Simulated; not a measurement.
## Gap series from V(100) / 4.75 Å vacuum / V(100)

The current across several gaps between the same faces, first V(100) / 4.75 Å vacuum / V(100).

Program: an electronic-structure code. Level of theory: plane-wave DFT, PBEsol, PAW files; density and current solved under bias between two reservoirs (Landauer), atoms on ideal sites; PAW set soft_1. Results are calculated unless marked as measured.

### Step 1. The starting structure

The cell holds 32 atoms: 32 V. Its edges and angles: a = 3.026 Å, b = 3.026 Å, c = 64.140 Å, α = 90.0°, β = 90.0°, γ = 90.0°. It derives from V. Regions: left lead, 16 atoms (16 V); right lead, 16 atoms (16 V). Vacuum lies along c.

### Step 2. The sweep at 4.75 Å

The density is solved on a 6×6 mesh with one point along the slab's normal, since vacuum closes the cell; the transmission takes a finer 14×14 mesh, because tunnelling weighs small parts of the zone. The current is taken at 300 K, and the energy step of 0.036 eV resolves that Fermi function; the density is filled with the wider smearing of 0.1 eV, which the coarser mesh needs. The outer part of each lead acts as a reservoir.

input.yaml reads:

```yaml
crystal:
  lattice:
    - [3.026, 0.0, 0.0]
    - [0.0, 3.026, 0.0]
    - [0.0, 0.0, 64.14]
  atoms:
    - { symbol: V, position: [0.0, 0.0, 0.1091362644] }
    - { symbol: V, position: [0.5, 0.5, 0.1327252884] }
    - { symbol: V, position: [0.0, 0.0, 0.1563143124] }
    - { symbol: V, position: [0.5, 0.5, 0.1799033365] }
    - { symbol: V, position: [0.0, 0.0, 0.2034923605] }
    - { symbol: V, position: [0.5, 0.5, 0.2270813845] }
    - { symbol: V, position: [0.0, 0.0, 0.2506704085] }
    - { symbol: V, position: [0.5, 0.5, 0.2742594325] }
    - { symbol: V, position: [0.0, 0.0, 0.2978484565] }
    - { symbol: V, position: [0.5, 0.5, 0.3214374805] }
    - { symbol: V, position: [0.0, 0.0, 0.3450265045] }
    - { symbol: V, position: [0.5, 0.5, 0.3686155285] }
    - { symbol: V, position: [0.0, 0.0, 0.3922045525] }
    - { symbol: V, position: [0.5, 0.5, 0.4157935766] }
    - { symbol: V, position: [0.0, 0.0, 0.4393826006] }
    - { symbol: V, position: [0.5, 0.5, 0.4629716246] }
    - { symbol: V, position: [0.5, 0.5, 0.5370283754] }
    - { symbol: V, position: [0.0, 0.0, 0.5606173994] }
    - { symbol: V, position: [0.5, 0.5, 0.5842064234] }
    - { symbol: V, position: [0.0, 0.0, 0.6077954475] }
    - { symbol: V, position: [0.5, 0.5, 0.6313844715] }
    - { symbol: V, position: [0.0, 0.0, 0.6549734955] }
    - { symbol: V, position: [0.5, 0.5, 0.6785625195] }
    - { symbol: V, position: [0.0, 0.0, 0.7021515435] }
    - { symbol: V, position: [0.5, 0.5, 0.7257405675] }
    - { symbol: V, position: [0.0, 0.0, 0.7493295915] }
    - { symbol: V, position: [0.5, 0.5, 0.7729186155] }
    - { symbol: V, position: [0.0, 0.0, 0.7965076395] }
    - { symbol: V, position: [0.5, 0.5, 0.8200966635] }
    - { symbol: V, position: [0.0, 0.0, 0.8436856876] }
    - { symbol: V, position: [0.5, 0.5, 0.8672747116] }
    - { symbol: V, position: [0.0, 0.0, 0.8908637356] }
kpoints:
  mp_grid: { grid: [6, 6, 1] }
hamiltonian:
  xc: pbesol
  pseudopotentials: { kind: paw, paw: { folder: soft_1 }, xc_functional: pbe }
scf:
  occupations: { method: fermi_dirac, width: 0.1 }
  max_iter: 80
output:
  current_voltage:
    leads: [[7, 9], [23, 25]]
    bias: [0.6]
    kmesh: [14, 14]
    de: 0.036
    electrode_ends: [15, 16]
  write_potential: true
  write_density: true
  volumetric_format: npy
  elf: true
```

Command:

```bash
> dft run input.yaml --threads 4 --pin off --max-ram 15360MiB --backend cpu --events-out ev --progress --plain --runs-dir out
```

Numbers of over 12 decimals in the logs are rounded to 6 here.

Log:

```text
Engine: dft, aarch64-unknown-linux-gnu
Pseudopotentials: kind: paw
Pseudopotential: V, paw, valence charge 13, recommended cutoff 420 eV (normal), soft_1/V.paw
Functional definition: PBEsol
  exchange = pbesol_x
  correlation = pbesol_c
Crystal: 32 atoms, lattice volume = 587.309 Å³
Basis set: ecut = 420 eV, 11327 PW (Γ)
Bands: 250, of which v1, the nominal top of the filled ones, is band 208 counted from 1 (207 counted from 0)
Symmetry: 16 space group operations
Space group: P4/mmm (ITA 123), of the structure as read, at distance tolerance 8.4e-5 Å
k-points: 10 of 36
Non-local potential: V, projectors of the file, l = 0: 3, l = 1: 2, l = 2: 3, l = 3: 1
PAW form: soft (Blöchl's): semilocal exchange-correlation on the pseudo side does not see the compensation charge
PAW frozen core: V, regenerated for the run's functional, and the local potential with it (the file was generated under x = pbe(κ = 0.804, μ = 0.219515), c = pbe(β = 0.066725))
PAW one-centre angular grid: V, 590 points (default); XC on 64 Gauss nodes
Initial density: superposition of atomic densities (neutral atoms: chi_scale 0, normalization atom)
Initial wavefunctions: pseudopotential atomic-orbital guess
Functional: x = pbesol(κ = 0.804, μ = 0.123457), c = pbesol(β = 0.046)
SCF iter   1: F=—  HF=-92351.226593 eV  |F-HF|=—  |Δ(HF+E_count)|=         —  Δρ=1.14e-1  dr2=1.54e3  ethr=3.10e-3  ⟨swp⟩=8.4  Hψ=10412  notcnv=0
preconditioner: auto → LDOS  [metal: Δε(μ)=0.016 eV  Ē_g=3.465 eV  σ=0.100 eV  W_gap=0.04  n_scr=176 (ndim 8)  ℏωp=19.4 eV  f_vac=0.195  D(μ)=33.77/eV (n_scr^D=376)  β→1.0]
SCF iter   2: F=—  HF=-92390.245397 eV  |F-HF|=—  |Δ(HF+E_count)|=    3.90e1  Δρ=2.74e-1  dr2=7.30e3  ethr=3.10e-3  ⟨swp⟩=18.3  Hψ=26892  notcnv=0  defer=7  recentre
SCF iter   3: F=—  HF=-92329.397058 eV  |F-HF|=—  |Δ(HF+E_count)|=    6.08e1  Δρ=7.72e-2  dr2=4.73e2  ethr=3.10e-3  ⟨swp⟩=17.4  Hψ=16711  notcnv=0  defer=11
SCF iter   4: F=—  HF=-92324.963317 eV  |F-HF|=—  |Δ(HF+E_count)|=    4.43e0  Δρ=3.53e-2  dr2=1.41e2  ethr=3.10e-3  ⟨swp⟩=9.1  Hψ=8737  notcnv=0  defer=24
SCF iter   5: F=—  HF=-92323.677366 eV  |F-HF|=—  |Δ(HF+E_count)|=    1.29e0  Δρ=1.51e-2  dr2=3.83e1  ethr=3.10e-3  ⟨swp⟩=4.8  Hψ=4411  notcnv=0  defer=1
SCF iter   6: F=—  HF=-92322.499130 eV  |F-HF|=—  |Δ(HF+E_count)|=    1.18e0  Δρ=1.14e-2  dr2=1.14e1  ethr=3.10e-3  ⟨swp⟩=4.2  Hψ=4138  notcnv=0
SCF iter   7: F=—  HF=-92322.441570 eV  |F-HF|=—  |Δ(HF+E_count)|=   5.76e-2  Δρ=5.82e-3  dr2=1.41e0  ethr=2.75e-3  ⟨swp⟩=3.4  Hψ=4006  notcnv=0  defer=1
SCF iter   8: F=—  HF=-92322.458884 eV  |F-HF|=—  |Δ(HF+E_count)|=   1.73e-2  Δρ=4.04e-3  dr2=1.15e0  ethr=3.40e-4  ⟨swp⟩=6.6  Hψ=5728  notcnv=0  defer=2
SCF iter   9: F=—  HF=-92322.398647 eV  |F-HF|=—  |Δ(HF+E_count)|=   6.02e-2  Δρ=1.49e-3  dr2=8.64e-2  ethr=2.75e-4  ⟨swp⟩=2.7  Hψ=3350  notcnv=0  defer=1
SCF iter  10: F=—  HF=-92322.388518 eV  |F-HF|=—  |Δ(HF+E_count)|=   1.01e-2  Δρ=3.00e-4  dr2=7.83e-3  ethr=2.08e-5  ⟨swp⟩=2.6  Hψ=3326  notcnv=0
SCF iter  11: F=—  HF=-92322.388915 eV  |F-HF|=—  |Δ(HF+E_count)|=   3.97e-4  Δρ=1.87e-4  dr2=3.09e-3  ethr=1.88e-6  ⟨swp⟩=2.1  Hψ=3323  notcnv=0
SCF iter  12: F=—  HF=-92322.388995 eV  |F-HF|=—  |Δ(HF+E_count)|=   7.99e-5  Δρ=5.46e-5  dr2=7.36e-5  ethr=7.43e-7  ⟨swp⟩=2.1  Hψ=3063  notcnv=0
SCF iter  13: F=—  HF=-92322.389751 eV  |F-HF|=—  |Δ(HF+E_count)|=   7.56e-4  Δρ=2.27e-5  dr2=3.12e-5  ethr=1.77e-8  ⟨swp⟩=4.0  Hψ=5044  notcnv=0
SCF iter  14: F=—  HF=-92322.389759 eV  |F-HF|=—  |Δ(HF+E_count)|=   8.07e-6  Δρ=6.23e-6  dr2=2.00e-6  ethr=7.51e-9  ⟨swp⟩=2.3  Hψ=3004  notcnv=0
SCF iter  15: F=—  HF=-92322.389759 eV  |F-HF|=—  |Δ(HF+E_count)|=   3.30e-7  Δρ=3.12e-6  dr2=2.50e-7  ethr=4.80e-10  ⟨swp⟩=2.8  Hψ=3294  notcnv=0
SCF iter  16: F=-92322.389759 eV  HF=-92322.389759 eV  |F-HF|=1.48e-8  |Δ(HF+E_count)|=   3.73e-8  Δρ=9.70e-7  dr2=1.88e-8  ethr=2.40e-11  ⟨swp⟩=37.0  Hψ=11963  notcnv=0
SCF 1 converged in 16 iterations: F = -92322.389759 eV  dr2 = 1.88e-8
  greatest PAW one-centre occupation: 1.000 electrons in one spin orbital (limit 2), on the V atom at site 17 (counted from 0), in its partial waves of l = 0
bias +0 V, iteration  1: dr2 2.40e-1 eV, mean Fermi level 11.1877 eV
bias +0 V, iteration  2: dr2 2.27e-3 eV, mean Fermi level 11.1888 eV
bias +0 V, iteration  3: dr2 6.29e-4 eV, mean Fermi level 11.1874 eV
bias +0 V, iteration  4: dr2 6.67e-5 eV, mean Fermi level 11.1883 eV
bias +0 V, iteration  5: dr2 2.78e-5 eV, mean Fermi level 11.1884 eV
bias +0 V, iteration  6: dr2 6.29e-6 eV, mean Fermi level 11.1885 eV
bias +0 V, iteration  7: dr2 2.11e-7 eV, mean Fermi level 11.1885 eV
bias +0 V, iteration  8: dr2 3.12e-8 eV, mean Fermi level 11.1886 eV
bias +0.6 V, iteration  1: dr2 4.39e3 eV, mean Fermi level 11.2199 eV
bias +0.6 V, iteration  2: dr2 5.68e2 eV, mean Fermi level 11.1985 eV
bias +0.6 V, iteration  3: dr2 1.01e2 eV, mean Fermi level 11.1822 eV
bias +0.6 V, iteration  4: dr2 1.07e-1 eV, mean Fermi level 11.1898 eV
bias +0.6 V, iteration  5: dr2 3.26e-2 eV, mean Fermi level 11.1898 eV
bias +0.6 V, iteration  6: dr2 3.96e-3 eV, mean Fermi level 11.1894 eV
bias +0.6 V, iteration  7: dr2 8.97e-5 eV, mean Fermi level 11.1895 eV
bias +0.6 V, iteration  8: dr2 2.08e-5 eV, mean Fermi level 11.1893 eV
bias +0.6 V, iteration  9: dr2 2.98e-6 eV, mean Fermi level 11.1892 eV
bias +0.6 V, iteration 10: dr2 7.67e-7 eV, mean Fermi level 11.1891 eV
bias +0.6 V, iteration 11: dr2 1.33e-7 eV, mean Fermi level 11.1891 eV
bias +0.6 V, iteration 12: dr2 2.61e-8 eV, mean Fermi level 11.1891 eV
transmission: 111 of 1044 steps passed
transmission: 211 of 1044 steps passed
[...]
transmission: 1044 of 1044 steps passed
WARN: The output density's exchange-correlation potential varies sharply where the density is thin. Do not read a vacuum level from v_tot or v_xc, or from such a field of the output density. On a cell that repeats whose density bears no net charge and no dipole along the vacuum's axis use v_es (v_loc + v_h of the components); under efield.dipole_correction with no amplitude use v_es + v_field, which holds any externa [...]
SCF converged after 16 iterations
Free energy (F): -92322.389759 eV
Harris-Foulkes:  -92322.389759 eV  (|F-HF|=1.48e-8)
Internal energy: -92320.569168 eV  (E = F + TS)
E sigma→0 (E₀):  -92321.479464 eV
Entropy (-TS):   -1.820591 eV (-56.893 meV/atom)
Fermi energy:    11.184357 eV
--- Per-component energies (eV) ---
  E_band       = -6840.683909
  E_kinetic    = 9413.728433
  E_local      = -593483.364607  (includes V_loc(G=0)·N_el)
  E_nonlocal   = 2648.143080
  E_hartree    = 292975.187259
  E_xc         = -3637.865019
  E_vxc        = -4620.274593  (∫ρ·V_xc dr)
  E_paw        = -35151.659473  (= ΣΔE_a)
  E_vpaw       = -6749.395829  (= ΣTr[D̂ρ^β])
  E_aug_tail   = 0.031797  (compensation charges beyond the density's cutoff)
  E_ewald      = 234910.439623
  E_core_change = 4.789739  (= ΣΔE_core)
  E_smearing   = -1.820591  (= −TS)
  E_closure    = 0.000000  (closes the sum)
  Σ components = -92322.389759   (vs F -92322.389759, Δ=0.00e0)
--- Band table (eV; the first three rows and the last of 10) ---
  k-point 0: bands = [... 204 lower, 11.5896, 11.6032, 11.6032, 11.6036, 11.6036, 11.6284, 11.6285, 11.7039, ... 38 higher]
  k-point 1: bands = [... 204 lower, 11.3608, 11.3885, 11.4568, 11.4646, 11.5012, 11.5016, 11.5301, 11.5319, ... 38 higher]
  k-point 2: bands = [... 204 lower, 11.2658, 11.2693, 11.3765, 11.3845, 11.4071, 11.4073, 11.4097, 11.4101, ... 38 higher]
  k-point 9: bands = [... 204 lower, 11.0797, 11.0797, 11.0847, 11.0847, 11.5072, 11.5072, 11.5133, 11.5133, ... 38 higher]
--- Current–voltage curve ---
  leads      : [7, 9] from 7.00 to 29.70 and [23, 25] from 34.44 to 57.14 Å, reservoirs outside 21.44 and 42.70
  electrodes : end at 29.70 and 34.44 Å
  density    : 491 bands, filled at a thermal energy of 1.000e-1 eV; current at 300 K
  bias (V)   current (A)   every other point   every other energy   edges, levels   drop (V)   electrons moved   misfit (meV)   iterations
        +0      0.0000e0            0.0000e0             0.0000e0        0.0000e0     +0.000            0.00e0           37.0   8
      +0.6     6.7887e-6           5.2429e-6            6.7622e-6       2.8017e-7     +0.569           2.61e-3           41.6   12
  At 0 V the conductance is 1.5516e-5 S, 1.6945e14 S/m².
```

Wall time 18 min (4 threads of Arm Neoverse V1, shared host); peak memory 8.4 GiB.

Reading the cycles: dr2 is the Hartree energy of the density residual (eV), the measure of convergence; HF is the Harris–Foulkes estimate of the energy, which meets the free energy F at convergence.

This run has no spin polarisation, although V can carry a moment.

This step gave:

* free energy: -92322.3898 eV
* energy at zero smearing: -92321.4795 eV
* Fermi energy: 11.18 eV
* conductance at 0 V: 1.69e14 S/m²
* conductance at 0 V per cell: 0.2003 G₀
* current at 0.6 V: 6.79e-6 A
* voltage drop at 0.6 V: 0.5688 V
* cell area: 9.157 Å²
* I/V at the lowest positive bias, per cell: 0.1460 G₀

Cell area 9.157 Å². The current through one cell, I by bias:

| bias (V) | current through one cell, I (μA) |
| --- | --- |
| 0.000 | 0 |
| 0.600 | 6.79 |

Curves for up to five of the biases; the window between the two Fermi levels is ±V/2. Transmission per spin, zone mean against energy, zero at the mean Fermi level; read off at these points:

| energy (eV) | 0 V | 0.6 V |
| --- | --- | --- |
| -0.576 | - | 0.103 |
| -0.540 | - | 0.0873 |
| -0.504 | - | 0.0975 |
| -0.468 | - | 0.114 |
| -0.432 | - | 0.108 |
| -0.360 | - | 0.110 |
| -0.324 | - | 0.0894 |
| -0.288 | 0.141 | 0.101 |
| -0.252 | 0.142 | 0.168 |
| -0.216 | 0.155 | 0.147 |
| -0.180 | 0.139 | 0.123 |
| -0.144 | 0.152 | 0.162 |
| -0.108 | 0.162 | 0.135 |
| -0.072 | 0.181 | 0.124 |
| -0.036 | 0.194 | 0.123 |
| 0.000 | 0.201 | 0.162 |
| 0.036 | 0.208 | 0.177 |
| 0.072 | 0.216 | 0.176 |
| 0.108 | 0.224 | 0.141 |
| 0.144 | 0.241 | 0.133 |
| 0.180 | 0.296 | 0.125 |
| 0.216 | 0.309 | 0.169 |
| 0.252 | 0.333 | 0.189 |
| 0.288 | 0.232 | 0.183 |
| 0.324 | - | 0.157 |
| 0.360 | - | 0.154 |
| 0.432 | - | 0.182 |
| 0.468 | - | 0.189 |
| 0.504 | - | 0.196 |
| 0.540 | - | 0.136 |
| 0.576 | - | 0.150 |

Table of open channels of the leads at 0 V, zone mean by energy, zero at the Fermi level:

| energy (eV) | channels left | channels right |
| --- | --- | --- |
| -0.288 | 2.65 | 2.65 |
| -0.252 | 2.83 | 2.83 |
| -0.216 | 2.93 | 2.93 |
| -0.180 | 2.81 | 2.81 |
| -0.144 | 2.81 | 2.81 |
| -0.108 | 2.73 | 2.73 |
| -0.072 | 2.65 | 2.65 |
| -0.036 | 2.55 | 2.55 |
| 0.000 | 2.51 | 2.51 |
| 0.036 | 2.34 | 2.34 |
| 0.072 | 2.30 | 2.30 |
| 0.108 | 2.24 | 2.24 |
| 0.144 | 2.12 | 2.12 |
| 0.180 | 2.08 | 2.08 |
| 0.216 | 1.91 | 1.91 |
| 0.252 | 1.83 | 1.83 |
| 0.288 | 1.73 | 1.73 |

The Hartree potential energy less that at 0 V, planar mean, 0.6 V by z:

z (Å), Hartree potential energy less that at 0 V, planar mean, 0.6 V (eV) and a bar from the least value:
```
      2.5      0.160 #######################
      5.0      0.295 ##############################
      7.5      0.300 ##############################
     10.0      0.300 ##############################
     12.5      0.300 ##############################
     15.0      0.297 ##############################
     17.5      0.288 #############################
     20.0      0.286 #############################
     22.5      0.285 #############################
     25.0      0.283 #############################
     27.5      0.251 ############################
     30.0      0.208 #########################
     32.5     -0.009 ###############
     35.0     -0.227 ####
     37.5     -0.268 ##
     40.0     -0.287 #
     42.5     -0.286 #
     45.0     -0.293 
     47.5     -0.294 
     50.0     -0.298 
     52.5     -0.299 
     55.0     -0.299 
     57.5     -0.301 
     60.0     -0.254 ##
     62.5     -0.101 ##########
```

Electrostatic potential energy in the ca plane at fractional y = 0.000, with atoms of V within 0.2 Å of it. With pseudopotentials it is smooth inside the atoms' cores, unlike the true potential.

Ten even steps from '0' (-30 eV) to '9' (15 eV), each cell a mean:
```
79961000599720003898400027996100058999999999
89984114899862127999731258998411378999999999
99998778999988789999987789999877889999999999
99999999999999999999999999999999999999999999
99999889999999899999998999999988899999999999
99987446899975468999864579998744689999999999
89972002699840005898610038997200168999999999
79950000589710002898300016995000048999999999
```
Columns run along c (16.0 Å, from fractional 0.72 to 0.97 of the cell; values clipped at the 3rd and 97th percentile), rows up along a (3.0 Å). Atoms in or near the plane, at fractional coordinates: V at (0.75, 0.00), V at (0.80, 0.00), V at (0.84, 0.00), V at (0.89, 0.00).

ELF in the ca plane at fractional y = 0.000, with atoms of V within 0.2 Å of it. It is the smooth field of the valence electrons, not physical close to the nuclei.

Ten even steps from '0' (0.00) to '9' (0.72), each cell a mean:
```
25427997235259994253389952553799830000000000
36633664257335652475246533663366411110000000
66653223566642224676522235666422112211000000
76676556766675567666765566667864333321000000
66665335666654346666643356667642222221000000
47642332367522323576323224674333211111000000
26525886246248873364379842563589720110000000
24427998335259994252399962443799940000000000
```
Columns run along c (16.0 Å, from fractional 0.72 to 0.97 of the cell), rows up along a (3.0 Å). Atoms in or near the plane, at fractional coordinates: V at (0.75, 0.00), V at (0.80, 0.00), V at (0.84, 0.00), V at (0.89, 0.00).

Valence density in the ca plane at fractional y = 0.000, with atoms of V within 0.2 Å of it. It is the smooth field of the valence electrons, not physical close to the nuclei.

Ten steps, logarithmic in the rise over the least value, from '0' (0 e/Å³) to '9' (15 e/Å³), each cell a mean:
```
22236997322258984222479862223699731000000000
22224664222235652222246532222466410000000000
22222222222222222222222222222222110000000000
22222222222222222222222222222221100000000000
22222222222222222222222222222221100000000000
22222333222223432222234322222334210000000000
22225776322247863222368752222578620000000000
22237997422269985222489962223799731000000000
```
Columns run along c (16.0 Å, from fractional 0.72 to 0.97 of the cell), rows up along a (3.0 Å). Atoms in or near the plane, at fractional coordinates: V at (0.75, 0.00), V at (0.80, 0.00), V at (0.84, 0.00), V at (0.89, 0.00).

I/V at 0.6 V is 0.1460 G0 per cell. The conductance at 0 V is 1.4 times that: the 0 V transmission averaged over ±0.3 eV is 0.21; the step from there to 0.15 is the change of the transmission under bias.

By hand: at 0.6 V the transmission averages 0.149 per spin between −V/2 and V/2, so I ≈ G0 T V = 7.748×10⁻⁵ S × 0.149 × 0.6 V = 6.9e-6 A, against 6.8e-6 A from the program's sum.

[end of part 1 of 2]

[Logs are printed without paths, hosts, clocks, repeated set-up lines and the standing remarks that a program may print on its own settings, such as how far it seeks lower states.]

[Hosts, paths, dates, database ids (printed as entryN), source tags and the programs' standing remarks are cut or masked in the printed files.]
